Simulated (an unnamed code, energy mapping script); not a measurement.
# MnSb in the zinc-blende structure: exchange couplings from total energies

How strongly do the moments of MnSb in the zinc-blende structure couple under LDA+U (2.8 eV)? The plan is to run several orders and fit a Heisenberg model.

Program: the unnamed code. Level of theory: LDA with U = 2.8 eV on Mn d, ortho-atomic projectors; plane waves, U on orthogonalised atomic orbitals unless named otherwise, collinear spin, no spin–orbit coupling. Results are calculated unless marked as measured.

### 1. Set-up

It takes space group F-43m (No. 216, cubic). The conventional cell has a = 6.425 Å, b = 6.425 Å, c = 6.425 Å, α = 90.00°, β = 90.00°, γ = 90.00°. Mn has 4 Sb at 2.78 Å nearest. Nearest to Sb lie 4 Mn at 2.78 Å. zincblende prototype, lattice guessed from radii. Farther neighbours are not listed.

This cell was built for the study (zincblende prototype, lattice guessed from radii), not taken from an experiment; the compound need not form in this structure.

The cell was relaxed beforehand in the unnamed code under PBE with U = 4.6 eV on Mn d, ortho-atomic projectors, from parallel moments.

The U corrects the self-interaction that lets semilocal functionals spread d and f electrons too far. Its value here is typed, not computed.

### 2. A first run with parallel moments

One run in the crystal's own cell, under PBEsol with U = 4.4 eV on Mn d, ortho-atomic projectors, shows which elements keep a moment. Transition or f elements with 0.3 μB or more enter the spin model; moments induced on other atoms do not.

File input.yaml:

```yaml
crystal:
  lattice:
    - [0.0, 3.212663102, 3.212663102]
    - [3.212663102, 0.0, 3.212663102]
    - [3.212663102, 3.212663102, 0.0]
  atoms:
    - { symbol: Mn, position: [0.0, 0.0, 0.0], spin: 3.5 }
    - { symbol: Sb, position: [0.25, 0.25, 0.25] }
magnetization:
  spin_polarized: true
kpoints:
  mp_grid: { grid: [10, 10, 10] }
hamiltonian:
  xc: pbesol
  hubbard:
    sites: [{ species: Mn, l: d, u_eff: 4.4 }]
    projectors: ortho-atomic
scf:
  occupations: { method: fermi_dirac, width: 0.1 }
output:
  eigenvalues: true
```

Launch:

```bash
> dft run input.yaml --threads 4 --pin off --max-ram 8192MiB --backend cpu --events-out ev --progress --plain --runs-dir out
```

Numbers of over 12 decimals in the logs are rounded to 6 here.

What it wrote:

```text
Engine: dft, aarch64-unknown-linux-gnu
Pseudopotentials: kind: paw
Pseudopotential: Mn, paw, valence charge 15, recommended cutoff 420 eV (normal), Mn.paw
Pseudopotential: Sb, paw, valence charge 15, recommended cutoff 420 eV (normal), Sb.paw
Functional definition: PBEsol
  exchange = pbesol_x
  correlation = pbesol_c
Crystal: 2 atoms, lattice volume = 66.317 Å³
Basis set: ecut = 420 eV, 1291 PW (Γ)
Bands: 21, of which v1, the nominal top of the filled ones, is band 15 counted from 1 (14 counted from 0)
Symmetry: 24 space group operations
Space group: F-43m (ITA 216), of the structure as read, at distance tolerance 4.0e-5 Å
Magnetic group: BNS 216.74 (UNI 1576), of the structure as read, at distance tolerance 4.0e-5 Å
k-points: 47 of 1000 (time reversal used)
Non-local potential: Mn, projectors of the file, l = 0: 3, l = 1: 2, l = 2: 3, l = 3: 1
Non-local potential: Sb, projectors of the file, l = 0: 2, l = 1: 2, l = 2: 2, l = 3: 2
PAW form: soft (Blöchl's): semilocal exchange-correlation on the pseudo side does not see the compensation charge
PAW frozen core: Mn, regenerated for the run's functional, and the local potential with it (the file was generated under x = pbe(κ = 0.804, μ = 0.219515), c = pbe(β = 0.066725))
PAW frozen core: Sb, regenerated for the run's functional, and the local potential with it (the file was generated under x = pbe(κ = 0.804, μ = 0.219515), c = pbe(β = 0.066725))
PAW one-centre angular grid: Mn, 590 points (default); XC on 64 Gauss nodes
PAW one-centre angular grid: Sb, 590 points (default); XC on 64 Gauss nodes
Initial density: superposition of atomic densities (chi_scale 0.1, normalization cell)
Starting moments: Σ|m| = 3.5 μB on 1 of 2 sites
Initial wavefunctions: pseudopotential atomic-orbital guess
Functional: x = pbesol(κ = 0.804, μ = 0.123457), c = pbesol(β = 0.046)
iter 1 solved again at ethr=9.37e-4 eV; its pass at ethr=3.10e-3 eV (dr2=2.81e-1 eV) is discarded
SCF iter   1: F=—  HF=-10273.375557 eV  |F-HF|=—  |Δ(HF+E_count)|=         —  Δρ=5.00e-2 (↑5.00e-2 ↓4.01e-2)  dr2=2.82e-1  dr2_m=1.18e0  M=4.028 μB ∫|m|=4.797 μB  β_m=1.00  ethr=9.37e-4  ⟨swp⟩=1.0  Hψ=11579  notcnv=0
preconditioner: auto → Kerker (q_TF=auto, 2.390 Å⁻¹)  [metal: Δε(μ)=0.045 eV  Ē_g=7.578 eV  σ=0.100 eV  W_gap=0.11  n_scr=14 (ndim 8)  ℏωp=15.8 eV  f_vac=0.039  D(μ)=1.00/eV (n_scr^D=0)]
spin=Collinear: Kerker preconditioning applied to the charge; magnetization (m = ρ↑ − ρ↓) channel mixes plain (no charge-response kernel on spin).
SCF iter   2: F=—  HF=-10273.552831 eV  |F-HF|=—  |Δ(HF+E_count)|=   1.77e-1  Δρ=9.54e-3 (↑7.70e-3 ↓9.54e-3)  dr2=1.44e-1  dr2_m=1.73e-2  M=4.009 μB ∫|m|=5.085 μB  β_m=1.00  ethr=9.37e-4  ⟨swp⟩=2.5  Hψ=3614  notcnv=0
[...]
SCF iter  10: F=—  HF=-10274.307506 eV  |F-HF|=—  |Δ(HF+E_count)|=   3.54e-5  Δρ=2.60e-4 (↑9.33e-5 ↓2.60e-4)  dr2=5.77e-5  dr2_m=1.63e-5  M=4.020 μB ∫|m|=5.285 μB  β_m=0.74  ethr=2.75e-7  ⟨swp⟩=2.0  Hψ=3713  notcnv=0  defer=10
SCF iter  11: F=—  HF=-10274.307514 eV  |F-HF|=—  |Δ(HF+E_count)|=   8.96e-6  Δρ=6.21e-5 (↑3.30e-5 ↓6.21e-5)  dr2=8.31e-6  dr2_m=7.66e-7  M=4.020 μB ∫|m|=5.286 μB  β_m=0.87  ethr=1.92e-7  ⟨swp⟩=1.8  Hψ=2239  notcnv=0  defer=10
SCF iter  12: F=—  HF=-10274.307516 eV  |F-HF|=—  |Δ(HF+E_count)|=   1.36e-6  Δρ=1.28e-5 (↑1.28e-5 ↓1.26e-5)  dr2=1.13e-6  dr2_m=2.14e-9  M=4.020 μB ∫|m|=5.286 μB  β_m=0.94  ethr=2.77e-8  ⟨swp⟩=2.0  Hψ=2205  notcnv=0  defer=9
SCF iter  13: F=—  HF=-10274.307516 eV  |F-HF|=—  |Δ(HF+E_count)|=   6.13e-7  Δρ=5.65e-6 (↑4.60e-6 ↓5.65e-6)  dr2=1.50e-7  dr2_m=1.54e-9  M=4.020 μB ∫|m|=5.286 μB  β_m=0.97  ethr=3.75e-9  ⟨swp⟩=1.9  Hψ=2148  notcnv=0  defer=9
SCF iter  14: F=-10274.307517 eV  HF=-10274.307517 eV  |F-HF|=3.35e-9  |Δ(HF+E_count)|=   9.80e-8  Δρ=2.23e-6 (↑2.23e-6 ↓2.09e-6)  dr2=1.37e-8  dr2_m=4.67e-11  M=4.020 μB ∫|m|=5.286 μB  ethr=3.33e-10  ⟨swp⟩=3.6  Hψ=4280  notcnv=0
SCF 1 converged in 14 iterations: F = -10274.307517 eV  dr2 = 1.37e-8
[...]
SCF converged after 14 iterations
Magnetization: 4.0196 μB (17.0098 up, 12.9902 down)
Absolute magnetization: 5.2901 μB (∫|ρ↑−ρ↓|, with the PAW one-centre terms)
Spin contamination: 0.6397 ħ² per cell (⟨S²⟩ above its minimum at these occupations)
Per-site moments (μB) at R_I (Å): [(4.423515, 1.147677), (-0.344650, 1.147677)]
Free energy (F): -10274.307517 eV
Harris-Foulkes:  -10274.307517 eV  (|F-HF|=3.35e-9)
Internal energy: -10274.275423 eV  (E = F + TS)
E sigma→0 (E₀):  -10274.291470 eV
Entropy (-TS):   -0.032093 eV (-16.047 meV/atom)
Fermi energy:    5.835451 eV
--- Per-component energies (eV) ---
  E_band       = -603.030958
  E_kinetic    = 501.905162
  E_local      = -4637.541729  (includes V_loc(G=0)·N_el)
  E_nonlocal   = 616.977254
  E_hartree    = 1980.459015
  E_xc         = -245.225352
  E_vxc        = -234.918021  (∫ρ·V_xc dr)
  E_hubbard    = 0.763402  (on-site DFT+U / exact-exchange correction)
  E_vhub       = -10.058706  (the Hubbard potential's part of the band-sum identity)
  E_paw        = -5775.864101  (= ΣΔE_a)
  E_vpaw       = -800.316794  (= ΣTr[D̂ρ^β])
  E_aug_tail   = -0.000011  (compensation charges beyond the density's cutoff)
  E_ewald      = -2716.250571
  E_core_change = 0.501507  (= ΣΔE_core)
  E_smearing   = -0.032093  (= −TS)
  E_closure    = 0.000000  (closes the sum)
  Σ components = -10274.307517   (vs F -10274.307517, Δ=0.00e0)
--- Band table (eV; the first three rows and the last of 94) ---
  k-point 0 ↑: bands = [... 11 lower, 0.2336, 0.2336, 0.4777, 0.4777, 7.8071, 7.8071, 7.8071, 8.4384, ... 2 higher]
  k-point 1 ↑: bands = [... 11 lower, 0.2446, 0.2471, 0.4762, 0.4762, 6.7257, 7.6616, 7.6616, 9.1121, ... 2 higher]
  k-point 2 ↑: bands = [... 11 lower, 0.2692, 0.3060, 0.4774, 0.4774, 5.3176, 7.3420, 7.3420, 9.2994, ... 2 higher]
  k-point 46 ↓: bands = [... 11 lower, 4.0668, 4.6032, 7.8703, 8.4059, 8.7787, 8.8360, 9.2455, 11.5896, ... 2 higher]
Occupation matrices written to <dir>
```

Wall time 5.2 s (4 threads of Arm Neoverse V1, shared host); peak memory 0.48 GiB; 19 s of CPU time.

The column dr2 measures how far the density is from self-consistency, as an energy; F and HF (Harris–Foulkes) agree once it is small.

Spin moment in the sphere by atom:

```
atom  spin moment in the sphere (μB)
 Mn1                            4.42
 Sb2                           -0.34
```

The run ends ferromagnetic; Mn carries the moments.

### 3. Seed run in the crystal's own cell

A corrected shell can settle in several orbital fillings. One parallel run, with an occupation width a fifth wider than the orders use, therefore is to supply the occupation matrices. All orders start from them.

input.yaml, the sections that differ from step 2:

```yaml
hamiltonian:
  xc: lda
  hubbard:
    sites: [{ species: Mn, l: d, u_eff: 2.8 }]
    projectors: ortho-atomic
scf:
  occupations: { method: fermi_dirac, width: 0.096 }
# crystal, magnetization, kpoints, output: as in step 2
```

What it wrote:

```text
[...]
Crystal: 2 atoms, lattice volume = 66.317 Å³
Basis set: ecut = 420 eV, 1291 PW (Γ)
Bands: 21, of which v1, the nominal top of the filled ones, is band 15 counted from 1 (14 counted from 0)
Symmetry: 24 space group operations
[...]
k-points: 47 of 1000 (time reversal used)
[...]
Starting moments: Σ|m| = 3.5 μB on 1 of 2 sites
[...]
SCF iter  15: F=-10174.321938 eV  HF=-10174.321938 eV  |F-HF|=2.91e-11  |Δ(HF+E_count)|=  9.28e-10  Δρ=6.50e-7 (↑4.08e-7 ↓6.50e-7)  dr2=7.91e-10  dr2_m=2.73e-11  M=4.004 μB ∫|m|=4.994 μB  ethr=8.27e-11  ⟨swp⟩=1.0  Hψ=5681  notcnv=0
SCF 1 converged in 15 iterations: F = -10174.321938 eV  dr2 = 7.91e-10
[...]
SCF converged after 15 iterations
an eigenvalue changed by more than its tolerance at an iteration that met the thresholds in force, so the SCF went on 1 time: the last check found none over its tolerance
Magnetization: 4.0039 μB (17.0019 up, 12.9981 down)
Absolute magnetization: 4.9979 μB (∫|ρ↑−ρ↓|, with the PAW one-centre terms)
[...]
Per-site moments (μB) at R_I (Å): [(4.263739, 1.147677), (-0.282779, 1.147677)]
Free energy (F): -10174.321938 eV
[...]
Internal energy: -10174.294903 eV  (E = F + TS)
E sigma→0 (E₀):  -10174.308421 eV
Entropy (-TS):   -0.027035 eV (-13.517 meV/atom)
Fermi energy:    5.648592 eV
[...]
--- Band table (eV; the first three rows and the last of 94) ---
  k-point 0 ↑: bands = [... 11 lower, 1.1048, 1.1048, 1.4350, 1.4350, 7.6032, 7.6032, 7.6032, 8.2481, ... 2 higher]
  k-point 1 ↑: bands = [... 11 lower, 1.1176, 1.1176, 1.4333, 1.4333, 6.5645, 7.4615, 7.4615, 8.9125, ... 2 higher]
  k-point 2 ↑: bands = [... 11 lower, 1.1468, 1.1468, 1.4341, 1.4341, 5.2037, 7.1466, 7.1466, 9.1258, ... 2 higher]
  k-point 46 ↓: bands = [... 11 lower, 3.9034, 4.4927, 6.9820, 7.4423, 7.8109, 7.8178, 8.2721, 11.3531, ... 2 higher]
Occupation matrices written to <dir>
```

The job ended after 5.8 s (4 threads; peak memory 0.47 GiB).

This step gave:

| Item | Value |
| --- | --- |
| final state | ferromagnetic |
| electrons in the corrected shells | 5.366 e |
| largest moment | 4.264 μB |

### 4. Parallel start in cell A (4 atoms)

Each cell gets its own parallel run on the same mesh, so that most of the mesh error cancels in the differences.

File input.yaml:

```yaml
crystal:
  lattice:
    - [0.0, -3.212663102, -3.212663102]
    - [-3.212663102, 0.0, -3.212663102]
    - [3.212663102, 3.212663102, -6.425326204]
  atoms:
    - { symbol: Mn, position: [0.5, 0.5, 0.5], spin: 3.5 }
    - { symbol: Mn, position: [0.0, 0.0, 0.0], spin: 3.5 }
    - { symbol: Sb, position: [0.125, 0.125, 0.625] }
    - { symbol: Sb, position: [0.625, 0.625, 0.125] }
magnetization:
  spin_polarized: true
kpoints:
  mp_grid: { grid: [10, 10, 10] }
hamiltonian:
  xc: lda
  hubbard:
    sites:
      - { species: Mn, l: d, u_eff: 2.8 }
      - { site: 0, l: d, u_eff: 2.8, starting_ns: [{ spin: up, occupation_matrix: mn1_major }, { spin: down, occupation_matrix: mn1_minor }] }
      - { site: 1, l: d, u_eff: 2.8, starting_ns: [{ spin: up, occupation_matrix: mn1_major }, { spin: down, occupation_matrix: mn1_minor }] }
    projectors: ortho-atomic
    occupation_matrices:
      mn1_major:
        matrix:
          - [0.993, 0.0, 0.0, 0.0, 0.0]
          - [0.0, 0.977, 0.0, 0.0, 0.0]
          - [0.0, 0.0, 0.977, 0.0, 0.0]
          - [0.0, 0.0, 0.0, 0.993, 0.0]
          - [0.0, 0.0, 0.0, 0.0, 0.977]
      mn1_minor:
        matrix:
          - [0.036, 0.0, 0.0, 0.0, 0.0]
          - [0.0, 0.125, 0.0, 0.0, 0.0]
          - [0.0, 0.0, 0.125, 0.0, 0.0]
          - [0.0, 0.0, 0.0, 0.036, 0.0]
          - [0.0, 0.0, 0.0, 0.0, 0.125]
scf:
  occupations: { method: fermi_dirac, width: 0.08 }
output:
  eigenvalues: true
  write_density: true
  write_potential: true
  elf: true
  volumetric_format: npy
```

What it wrote:

```text
[...]
Crystal: 4 atoms, lattice volume = 132.634 Å³
Basis set: ecut = 420 eV, 2599 PW (Γ)
Bands: 41, of which v1, the nominal top of the filled ones, is band 30 counted from 1 (29 counted from 0)
Symmetry: 12 space group operations
[...]
k-points: 116 of 1000 (time reversal used)
[...]
Starting moments: Σ|m| = 7 μB on 2 of 4 sites
[...]
SCF iter  14: F=-20348.635426 eV  HF=-20348.635426 eV  |F-HF|=1.04e-8  |Δ(HF+E_count)|=   3.71e-8  Δρ=2.68e-6 (↑2.68e-6 ↓2.32e-6)  dr2=2.82e-8  dr2_m=9.25e-11  M=8.002 μB ∫|m|=9.989 μB  ethr=1.67e-10  ⟨swp⟩=8.4  Hψ=26926  notcnv=0
SCF 1 converged in 14 iterations: F = -20348.635426 eV  dr2 = 2.82e-8
[...]
SCF converged after 14 iterations
Magnetization: 8.0024 μB (34.0012 up, 25.9988 down)
Absolute magnetization: 9.9961 μB (∫|ρ↑−ρ↓|, with the PAW one-centre terms)
[...]
Per-site moments (μB) at R_I (Å): [(4.263035, 1.147677), (4.263035, 1.147677), (-0.283721, 1.147677), (-0.283721, 1.147677)]
Free energy (F): -20348.635426 eV
[...]
Internal energy: -20348.598649 eV  (E = F + TS)
E sigma→0 (E₀):  -20348.617038 eV
Entropy (-TS):   -0.036777 eV (-9.194 meV/atom)
Fermi energy:    5.649369 eV
[...]
--- Specified on-site occupations, and those of the state reported ---
  electrons in the specified blocks: 10.7280 specified, 10.7319 found
  site 1 (l=d) ↓: largest change of an orbital's occupation 0.0004; electrons 0.4470 specified, 0.4486 found; spectral distance 0.0007
[...]
site 0 (l=d) ↑: largest change of an orbital's occupation 0.0001; electrons 4.9170 specified, 4.9174 found; spectral distance 0.0002
[...]
--- Band table (eV; the first three rows and the last of 232) ---
  k-point 0 ↑: bands = [... 26 lower, 1.4354, 1.4885, 1.4885, 1.7856, 2.2671, 6.5173, 6.5173, 7.6038, ... 7 higher]
  k-point 1 ↑: bands = [... 26 lower, 1.4349, 1.4850, 1.4850, 1.6559, 2.4712, 6.5379, 6.5379, 7.2079, ... 7 higher]
  k-point 2 ↑: bands = [... 26 lower, 1.4337, 1.4709, 1.4755, 1.4755, 2.8750, 6.5649, 6.5985, 6.5985, ... 7 higher]
  k-point 115 ↓: bands = [... 26 lower, 7.1105, 7.1105, 7.5621, 7.5621, 7.6740, 7.6740, 8.0303, 8.0303, ... 7 higher]
Occupation matrices written to <dir>
```

Wall time 60 s (4 threads); peak memory 1.2 GiB; 3.7 min of CPU time.

Spin moment in the sphere by atom:

```
atom  spin moment in the sphere (μB)
 Mn1                            4.26
 Mn2                            4.26
 Sb3                           -0.28
 Sb4                           -0.28
```

The run ends ferromagnetic.

Spin density in the ac plane at fractional y = 0.000, with atoms of Mn within 0.2 Å of it.

Ten even steps from '_' (0.0 e/Å³) to '@' (7.2 e/Å³), each cell a mean:
```
##==..__________________..==
::..______________________..
____________________________
____________________________
____________________________
____________________________
____________________________
____________________________
____________________________
____________________________
____________________________
____________________________
____________________________
____________________________
____________________________
____________________________
____________________________
____________________________
____________________________
____________________________
____________________________
__________________________..
==..____________________..==
@@==____________________::##
```
Columns run along a (4.5 Å), rows up along c (7.9 Å). Atoms in or near the plane, at fractional coordinates: Mn at (0.00, 0.00).

ELF in the ac plane at fractional y = 0.000, with atoms of Mn within 0.2 Å of it. It is the smooth field of the valence electrons, not physical close to the nuclei.

Ten even steps from '0' (0.03) to '9' (0.88), each cell a mean:
```
98412444442147
65311223222124
22111111111111
44443200000234
66665310000256
55556531001356
43334552001355
32113454101355
32002455211355
43112455311256
54333466311146
66545565310124
45666654210012
23445432100000
01122211000000
00000000000000
00000000000000
00011111000000
11123333211111
11234554432111
11245555542111
42135666642135
85225666642258
98413566542269
```
Columns run along a (4.5 Å), rows up along c (7.9 Å). Atoms in or near the plane, at fractional coordinates: Mn at (0.00, 0.00).

(Part 1 of 3 ends here.)

[Logs and program files are shortened in this print: banners, set-up blocks, solver, clock and traceback lines can be left out without a mark of their own.]

[Logs are printed without paths, hosts, clocks, repeated set-up lines and the standing remarks that a program may print on its own settings, such as how far it seeks lower states.]

[Hosts, paths, dates, database ids (printed as entryN), source tags and the programs' standing remarks are cut or masked in the printed files.]

[Where a cell is said to come from a database of computed structures, the database is the Materials Project.]
